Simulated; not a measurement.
# V_N-V_Al in AlN (F-43m), charge 0, part 2 of 2

Wanted: the geometry of V_N-V_Al at charge 0 in AlN (F-43m), and the states that it brings. We take a cell of 54 host atoms with 1 N and 1 Al taken out.

Plane-wave PAW DFT, r2SCAN, HSE06 and PBE0; relaxation and single points of a defect supercell.

So far: Starting point; Relaxing the atoms, r2SCAN.

### 3. Relaxation, HSE06

Level of this step: plane-wave PAW DFT, HSE06; relaxation of all atoms of a supercell; PAW set soft_1.

A change of functional changes the forces, most of all where a carrier localises, so the structure is relaxed again under HSE06.

Input file q0.hrelax/input.yaml:

```yaml
crystal:
  checkpoint: "../q0.relax.run"
  host: checkpoint
basis:
  ecutwfc: 420
  xc_grid: 2
hamiltonian:
  xc: hse06
  pseudopotentials: { kind: paw, paw: { folder: soft_1 } }
kpoints:
  mp_grid: { grid: [1, 1, 1], shift: [0.25, 0.25, 0.25] }
scf:
  occupations: { method: fixed }
  max_iter: 100
output:
  forces: true
  charged_corrections:
    epsilon: 4.64
    static_epsilon: 8.51
    defect_position: [0.375, 0.375, 0.541667]
relax:
  f_tol: 0.03
  max_steps: 40
  escape_saddle: false
checkpoint:
  write: "../q0.hrelax.run"
  compress: false
  write_wavefunctions: true
  write_every: 100000
```

The run is started by

```console
$ dft run input.yaml --threads 8 --pin off --max-ram 18841MiB --backend cpu --events-out ev --progress --plain --runs-dir out
```

Numbers of over 12 decimals in the logs are rounded to 6 here.

What it wrote:

```text
[...]
Warning: kpoints.mp_grid.shift: disabling space-group detection — at a shift other than 0 and half a step a hybrid functional's run that is held to the crystal's symmetry can end above its lowest state, and by default nothing tells of it, so the full k-mesh [...]
crystal.checkpoint: the structure is that of <dir>, a `relax` run, at its step 14: its result, under r2scan at a charge of 0 e; 52 atoms read, 0 with a starting moment; this deck's functional is hse06; no density is read with it (checkpoint.read); [...]
exact exchange: scf.exx.singularity resolves to wigner_seitz, which cuts the screened interaction at the faces of the exchange supercell's Wigner-Seitz cell, so that each pair interacts once, at the shortest of its separations (the periodic images that this [...]
[...]
davidson cushion auto → on  (no smearing: the cushion is to keep the highest requested band from converging to the state above it; pin scf.eigensolver.cushion to override)
Crystal: 52 atoms, lattice volume = 563.102 Å³
Basis set: ecut = 420 eV, 10969 PW (Γ), exchange–correlation on 128×128×128 points (8 copies of the dense FFT grid, shifted against one another)
Bands: 156, of which v1, the nominal top of the filled ones, is band 104 counted from 1 (103 counted from 0)
Symmetry: 1 space group operations
k-points: 1
[...]
SCF iter   1: F=—  HF=-24062.479061 eV  |F-HF|=—  |Δ(HF+E_count)|=         —  Δρ=1.42e-1  dr2=1.45e2  ethr=1.00e-1  ⟨swp⟩=5.0  Hψ=620  notcnv=0
[...]
SCF iter  16: F=-24019.346777 eV  HF=-24019.346777 eV  |F-HF|=3.06e-9  |Δ(HF+E_count)|=   2.08e-8  Δρ=2.22e-6  dr2=2.14e-8  ethr=6.26e-11  ⟨swp⟩=4.0  Hψ=393  notcnv=0
SCF 1 converged in 16 iterations: F = -24019.346777 eV  dr2 = 2.14e-8
[...]
Exchange kernel: α = 0.2500, screened, ω = 0.2079 Å⁻¹, Wigner–Seitz truncation, v(0) = 812.2802 eV·Å³, q-mesh 1×1×1, nearest image of the exchange supercell L = 9.27 Å, pair-density grid 40×40×40, without the augmentation charges, whose exchange is taken in [...]
Frozen-core exchange: fock
[...]
SCF iter   9: F=-24031.074369 eV  HF=-24031.074372 eV  |F-HF|=3.59e-6  |Δ(HF+E_count)|=   1.30e-5  Δρ=1.60e-5  dr2=1.40e-5  ethr=2.41e-8  ⟨swp⟩=4.0  Hψ=407  notcnv=0
SCF 2 stopped early in 9 iterations: F = -24031.074369 eV  dr2 = 1.40e-5
  Residual-converged pass: ⟨swp⟩=4.0  Hψ=397  notcnv=0  max |occ|·‖R‖ = 5.9e-6 eV (tolerance 6.7e-6 eV)  dr2=1.40e-5  dr2_onsite=3.79e-8  max |Δocc| = 0.0e0
hybrid outer 1: dexx = +9.262e-2 eV, tail = 5.38e-5 eV
SCF iter   1: F=—  HF=-24031.074038 eV  |F-HF|=—  |Δ(HF+E_count)|=         —  Δρ=7.44e-5  dr2=5.01e-5  ethr=1.29e-7  ⟨swp⟩=6.0  Hψ=396  notcnv=0
[...]
SCF iter   4: F=-24031.074028 eV  HF=-24031.074028 eV  |F-HF|=6.18e-9  |Δ(HF+E_count)|=   2.14e-8  Δρ=1.70e-6  dr2=1.83e-8  ethr=6.92e-11  ⟨swp⟩=4.0  Hψ=380  notcnv=0
SCF 3 converged in 4 iterations: F = -24031.074028 eV  dr2 = 1.83e-8
[...]
hybrid outer 2: dexx = +7.602e-7 eV, tail = 4.04e-8 eV, Δε = 3.99e-3 eV (about 1.52e-4 eV left of the loop's levels), ΔF = 4.73e-3 eV/Å (tail 8.27e-4)
relax step   1: F+E_penalty+E_count = -24031.07402794 eV  Δ(F+E_penalty+E_count) = +0.000e0 eV  max|allowed force component| = 1.410e-1 eV/Å  Δτ_max = 0.0000 Å  (29 SCF iters, accepted)
[...]
relax step   2: F+E_penalty+E_count = -24031.08359243 eV  Δ(F+E_penalty+E_count) = -9.564e-3 eV  max|allowed force component| = 1.071e-1 eV/Å  Δτ_max = 0.0221 Å  (10 SCF iters, dr2 threshold 1.24e-6 eV, accepted)
[...]
relax step   3: F+E_penalty+E_count = -24031.08597548 eV  Δ(F+E_penalty+E_count) = -2.383e-3 eV  max|allowed force component| = 2.854e-2 eV/Å  Δτ_max = 0.0055 Å  (12 SCF iters, accepted)
hybrid SCF converged: 2 outer / 12 inner (+0 warm-up), last move |dexx| = 2.54e-8 eV, tail = 2.83e-8 eV
Stability not checked: this state was not tested for a lower state beside it, because the functional holds exact exchange (a hybrid, or Hartree-Fock), whose exchange loop this test does not read (fock_operator; see scf.lower_state_search)
Free energy (F): -24031.085975 eV
[...]
Internal energy: -24031.085975 eV  (E = F + TS)
E sigma→0 (E₀):  -24031.085975 eV
Fermi energy:    7.334348 eV
[...]
--- Forces (eV/Å), atoms counted from 1 ---
  atom   1  Al     0.00070991     0.00115894     0.00069341
  atom   2  N     -0.00424526    -0.00386068     0.00475340
  [... 8 atoms left out ...]
  atom  11  Al    -0.01797389    -0.00238892    -0.00334789
  atom  12  N      0.00051415     0.00140344    -0.00505756
  [... 4 atoms left out ...]
  atom  17  Al     0.00473237    -0.00545379     0.01521989
  [... 5 atoms left out ...]
  atom  23  Al    -0.00235007    -0.01681080    -0.00450467
  atom  24  N      0.00158302    -0.00308626    -0.00278929
  [... 2 atoms left out ...]
  atom  27  Al     0.00417572     0.00379042    -0.00274756
  atom  28  N      0.00586990     0.00483147    -0.00502478
  [... 2 atoms left out ...]
  atom  31  Al    -0.00120966    -0.00182860    -0.00259883
  [... 1 atom left out ...]
  atom  33  Al     0.00911291    -0.02171280     0.01076049
  [... 9 atoms left out ...]
  atom  43  Al    -0.00040977    -0.00147777    -0.00346802
  [... 9 atoms left out ...]
  max |Σ_I F_I| component: 6.20e-4 eV/Å
--- Band table (eV) ---
[...]
guard bands above this table: 15 of the run's 156 bands. The solve was not asked for them (output.publish_guard_bands: true or output.eigenvalues: true publishes all)
--- Relaxed structure (3 steps of the walk, 3 accepted, 0 SCFs on fresh bases) ---
  F+E_penalty+E_count = -24031.08597548 eV   max|allowed force component| = 2.854e-2 eV/Å
  atoms:
    - { symbol: Al, position: [0.001278, 0.000105, -0.001184] }
    - { symbol: N, position: [0.083463, 0.082312, 0.086125] }
    [... 8 atoms left out ...]
    - { symbol: Al, position: [0.001113, 0.332842, 0.673762] }
    - { symbol: N, position: [0.064401, 0.424109, 0.755122] }
    [... 4 atoms left out ...]
    - { symbol: Al, position: [0.000899, 0.659511, 0.673435] }
    [... 5 atoms left out ...]
    - { symbol: Al, position: [0.334025, -9.531617720048846e-5, 0.673817] }
    - { symbol: N, position: [0.425307, 0.063038, 0.755306] }
    [... 2 atoms left out ...]
    - { symbol: Al, position: [0.317303, 0.316127, 0.320217] }
    - { symbol: N, position: [0.425793, 0.424575, 0.754703] }
    [... 2 atoms left out ...]
    - { symbol: Al, position: [0.317643, 0.711800, 0.321033] }
    [... 1 atom left out ...]
    - { symbol: Al, position: [0.333588, 0.660145, 0.673049] }
    [... 9 atoms left out ...]
    - { symbol: Al, position: [0.713053, 0.316503, 0.320889] }
    [... 9 atoms left out ...]
```

Elapsed: 66 s, on 8 threads of Arm Neoverse V2, shared host; peak memory 1.2 GiB; 8 min of CPU time.

The steps of the relaxation:

| step | energy less that of the first step (eV) | largest force component (eV/Å) |
| --- | --- | --- |
| 1 | 0.0000 | 0.1410 |
| 2 | -0.0096 | 0.1071 |
| 3 | -0.0119 | 0.0285 |

The atoms that moved most (Å):

| atom | dx | dy | dz | length |
| --- | --- | --- | --- | --- |
| Al31 | 0.015 | -0.016 | 0.017 | 0.027 |
| Al43 | -0.014 | 0.016 | 0.016 | 0.027 |
| Al27 | -0.014 | -0.014 | -0.016 | 0.026 |
| N28 | -0.005 | -0.005 | -0.005 | 0.009 |
| Al45 | 0.008 | -0.002 | -0.004 | 0.009 |
| Al33 | -0.003 | 0.007 | -0.004 | 0.009 |
| Al25 | -0.003 | -0.003 | 0.007 | 0.008 |
| N26 | 0.005 | 0.005 | 0.000 | 0.007 |

The largest force component ends at 0.0285 eV/Å, within the tolerance of 0.03 eV/Å. The energy fell by 0.01 eV.

The atoms nearest to the centre after the run:

| atom | distance (Å) |
| --- | --- |
| N12 | 2.511 |
| N24 | 2.520 |
| N28 | 2.527 |
| Al31 | 2.693 |
| Al43 | 2.702 |
| Al27 | 2.703 |
| Al11 | 3.209 |
| Al17 | 3.211 |
| Al23 | 3.214 |
| Al33 | 3.218 |
| Al39 | 3.222 |
| N10 | 3.222 |
| Al45 | 3.223 |
| N22 | 3.227 |
| N16 | 3.230 |
| N38 | 3.239 |

### 4. Single point

The relaxed structure is kept and the sampling changed to a 2×2×2 shifted mesh. This run also reports how far each state near the gap is spread.

The sampling is now a 2×2×2 shifted mesh.

Input file q0.hyb/input.yaml:

```yaml
crystal:
  checkpoint: "../q0.hrelax.run"
  host: checkpoint
basis:
  ecutwfc: 420
  xc_grid: 2
hamiltonian:
  xc: hse06
  pseudopotentials: { kind: paw, paw: { folder: soft_1 } }
kpoints:
  mp_grid: { grid: [2, 2, 2], shift: [0.5, 0.5, 0.5] }
scf:
  occupations: { method: fixed }
  max_iter: 100
output:
  forces: true
  charged_corrections:
    epsilon: 4.64
    static_epsilon: 8.51
    defect_position: [0.375, 0.375, 0.541667]
  eigenvalues: true
  eigenstates: { localisation: true }
  populations: true
checkpoint:
  read: "../q0.hrelax.run"
  write: "../q0.hyb.run"
  compress: false
  write_wavefunctions: false
  write_every: 100000
```

What it wrote:

```text
[...]
Crystal: 52 atoms, lattice volume = 563.102 Å³
Basis set: ecut = 420 eV, 10969 PW (Γ), exchange–correlation on 128×128×128 points (8 copies of the dense FFT grid, shifted against one another)
Bands: 156, of which v1, the nominal top of the filled ones, is band 104 counted from 1 (103 counted from 0)
Symmetry: 1 space group operations
[...]
k-points: 4 of 8 (time reversal used)
[...]
Stability of the state it starts from, as read at its close in the unpolarized treatment: not read, because the functional holds exact exchange (a hybrid, or Hartree-Fock), whose exchange loop this test does not read (fock_operator)
[...]
SCF iter   7: F=-24021.643398 eV  HF=-24021.643399 eV  |F-HF|=5.14e-7  |Δ(HF+E_count)|=   3.78e-6  Δρ=4.58e-5  dr2=1.00e-5  ethr=4.92e-8  ⟨swp⟩=4.0  Hψ=1603  notcnv=0
SCF 1 stopped early in 7 iterations: F = -24021.643398 eV  dr2 = 1.00e-5
[...]
Frozen-core exchange: fock
[...]
[... 2 atoms left out ...]
  atom  27  Al     0.04958303     0.04941462     0.05360183
  atom  28  N     -0.10326190    -0.10456966    -0.12364577
  [... 2 atoms left out ...]
  atom  31  Al     0.03239463     0.04558138     0.02825525
  [... 1 atom left out ...]
  atom  33  Al     0.01678384     0.06133429     0.03241411
  [... 9 atoms left out ...]
  atom  43  Al     0.04714923     0.03209912     0.02709945
  [... 9 atoms left out ...]
  max |Σ_I F_I| component: 1.59e-4 eV/Å
--- Band table (eV) ---
[...]
[... further k-points left out ...]
--- Löwdin populations: 52 sites ---
  site symbol       q [e]
     0     Al      1.9061
     1      N      6.0237
  [... 8 atoms left out ...]
    10     Al      1.9054
    11      N      6.0659
  [... 4 atoms left out ...]
    16     Al      1.9056
  [... 5 atoms left out ...]
    22     Al      1.9053
    23      N      6.0660
  [... 2 atoms left out ...]
    26     Al      1.8503
    27      N      6.0650
  [... 2 atoms left out ...]
    30     Al      1.8494
  [... 1 atom left out ...]
    32     Al      1.9051
  [... 9 atoms left out ...]
    42     Al      1.8494
  [... 9 atoms left out ...]
  spilling = 0.008433 (of n_electrons = 208.000000)
[key lines of the parts left out:]
Free energy (F): -24033.179598 eV
Fermi energy:    7.283737 eV
```

The job ended after 2.4 min (8 threads; peak memory 7.4 GiB; 18 min of CPU time).

Under HSE06 at a 2×2×2 shifted mesh the largest force component on this structure is 0.14 eV/Å, so it isn't at rest in these settings.

From eigenstates.tsv, first k-point; energies on the run's zero. The participation number counts the atoms that a state is spread over, of 52; bands count from 0.

| spin | band | energy (eV) | occupation | participation | largest share on | share |
| --- | --- | --- | --- | --- | --- | --- |
| both | 98 | 5.452 | 2.00 | 16.5 | N28 | 0.18 |
| both | 99 | 5.452 | 2.00 | 15.4 | N12 | 0.15 |
| both | 100 | 5.620 | 2.00 | 10.4 | N28 | 0.23 |
| both | 101 | 5.801 | 2.00 | 6.4 | N12 | 0.23 |
| both | 102 | 7.046 | 2.00 | 3.7 | N28 | 0.48 |
| both | 103 | 7.270 | 2.00 | 3.8 | N24 | 0.36 |
| both | 104 | 8.634 | 0.00 | 8.4 | Al31 | 0.19 |
| both | 105 | 10.955 | 0.00 | 34.0 | Al27 | 0.06 |
| both | 106 | 11.180 | 0.00 | 33.1 | Al3 | 0.07 |
| both | 107 | 11.309 | 0.00 | 33.4 | Al27 | 0.08 |
| both | 108 | 11.630 | 0.00 | 27.8 | Al27 | 0.13 |

Under HSE06 at the first k-point of a 2×2×2 shifted mesh, the highest filled state is spread over 4 of 52 atoms, and the lowest empty one, 1.36 eV above it, is spread over 8 of 52 atoms.

Löwdin populations of the atoms near the centre, and their excess over far atoms of the same element, which can also hold differences between inequivalent host sites (the log counts sites from 0):

| atom | distance from the centre (Å) | electrons | excess |
| --- | --- | --- | --- |
| N12 | 2.51 | 6.066 | 0.034 |
| N24 | 2.52 | 6.066 | 0.034 |
| N28 | 2.53 | 6.065 | 0.033 |
| Al31 | 2.69 | 1.849 | -0.054 |
| Al43 | 2.70 | 1.849 | -0.054 |
| Al27 | 2.70 | 1.850 | -0.053 |
| Al11 | 3.21 | 1.905 | 0.002 |
| Al17 | 3.21 | 1.906 | 0.002 |

### 5. Single point on the relaxed structure, PBE0

PBE0 on the same structure is run to see how far the result rests on the functional.

q0.hyb2/input.yaml, as its differences from q0.hyb/input.yaml of step 4:

```diff
@@ -7,3 +7,3 @@
 hamiltonian:
-  xc: hse06
+  xc: pbe0
   pseudopotentials: { kind: paw, paw: { folder: soft_1 } }
@@ -21,7 +21,5 @@
   eigenvalues: true
-  eigenstates: { localisation: true }
-  populations: true
 checkpoint:
   read: "../q0.hrelax.run"
-  write: "../q0.hyb.run"
+  write: "../q0.hyb2.run"
   compress: false
```

What it wrote:

```text
[...]
Warning: checkpoint.read: hamiltonian.xc differs: saved hse06, current pbe0; the SCF iterates under this deck's functional from the saved state
Warning: checkpoint.read: where the exact-exchange loop starts from the saved orbitals it accepts no state on its first cycle, because this run solves another Hamiltonian than the state is shown to have been converged in: a small first step does not show that [...]
[...]
Crystal: 52 atoms, lattice volume = 563.102 Å³
Basis set: ecut = 420 eV, 10969 PW (Γ), exchange–correlation on 128×128×128 points (8 copies of the dense FFT grid, shifted against one another)
Bands: 156, of which v1, the nominal top of the filled ones, is band 104 counted from 1 (103 counted from 0)
Symmetry: 1 space group operations
[...]
k-points: 4 of 8 (time reversal used)
[...]
Internal energy: -24039.264716 eV  (E = F + TS)
E sigma→0 (E₀):  -24039.264716 eV
Fermi energy:    6.901169 eV
[...]
--- Forces (eV/Å), atoms counted from 1 ---
  atom   1  Al     0.04107028     0.04147060     0.03127188
  atom   2  N     -0.05123125    -0.05075234    -0.05250137
  [... 8 atoms left out ...]
  atom  11  Al    -0.03299248    -0.00805290     0.02328122
  atom  12  N     -0.12834455     0.02099994     0.04176806
  [... 4 atoms left out ...]
  atom  17  Al     0.05476828     0.01485966     0.10893585
  [... 5 atoms left out ...]
  atom  23  Al    -0.00790963    -0.03178092     0.02245412
  atom  24  N      0.02077540    -0.13263253     0.04448715
  [... 2 atoms left out ...]
  atom  27  Al     0.04174333     0.04161494     0.04042540
  atom  28  N     -0.09799587    -0.09931710    -0.11658905
  [... 2 atoms left out ...]
  atom  31  Al     0.04633461     0.03722530     0.03640048
  [... 1 atom left out ...]
  atom  33  Al     0.01034942     0.07210229     0.02202871
  [... 9 atoms left out ...]
  atom  43  Al     0.03879181     0.04603276     0.03520929
  [... 9 atoms left out ...]
  max |Σ_I F_I| component: 1.25e-4 eV/Å
--- Band table (eV) ---
[...]
[... further k-points left out ...]
[key lines of the parts left out:]
Free energy (F): -24039.264716 eV
```

Elapsed: 2.5 min, on 8 threads; peak memory 7.4 GiB.

Under PBE0 at a 2×2×2 shifted mesh the largest force component on this structure is 0.13 eV/Å, so it isn't at rest in these settings. Filled and empty levels lie 2.06 eV apart.

### 6. What came out

| Property | Result |
| --- | --- |
| charge | 0 |
| total moment | none, the run has no spin polarisation |
| energy gained in the first finished relaxation of this state as set up | 2.34 eV, from the randomly displaced start |
| largest displacement from the ideal sites (HSE06) | 0.36 Å, counted against the far atoms |
| atoms nearest to the centre (HSE06) | N 2.51, N 2.52, N 2.53, Al 2.69, Al 2.70, Al 2.70 Å |
| highest filled state at the first k-point | spread over 4 of 52 atoms |
| lowest empty state at the first k-point | 1.36 eV above it, spread over 8 of 52 atoms |

At charge 0 the cell relaxes by 2.34 eV from its start (a figure that depends in part on that start) in its first finished relaxation; after the last one (HSE06) atoms stand up to 0.36 Å from the ideal sites; at the first k-point the highest filled state is spread over 4 of 52 atoms and the lowest empty one lies 1.36 eV above it. The energy fell by 2.335 eV from the randomly displaced start; against the sites as typed, Al27 ends farthest off, by 0.33 Å, once the mean shift is taken out. Under HSE06, first to last step the energy falls by 0.012 eV; the largest move, 0.027 Å, is that of Al31. Under HSE06 at a 2×2×2 shifted mesh the largest force component on this structure is 0.14 eV/Å, so it isn't at rest in these settings. Keep in mind: the structures are those of HSE06; force components of up to 0.13 eV/Å remain in a run at the final settings.

[Logs are printed without paths, hosts, clocks, repeated set-up lines and the standing remarks that a program may print on its own settings, such as how far it seeks lower states.]

[Hosts, paths, dates, database ids (printed as entryN), source tags and the programs' standing remarks are cut or masked in the printed files.]

[A defect's name tells the site on which it was built; relaxed atoms can leave that site.]

[For some hosts the program warned that the k-mesh of the response run may be too coarse for force constants and the static dielectric constant; such warnings are not shown here.]
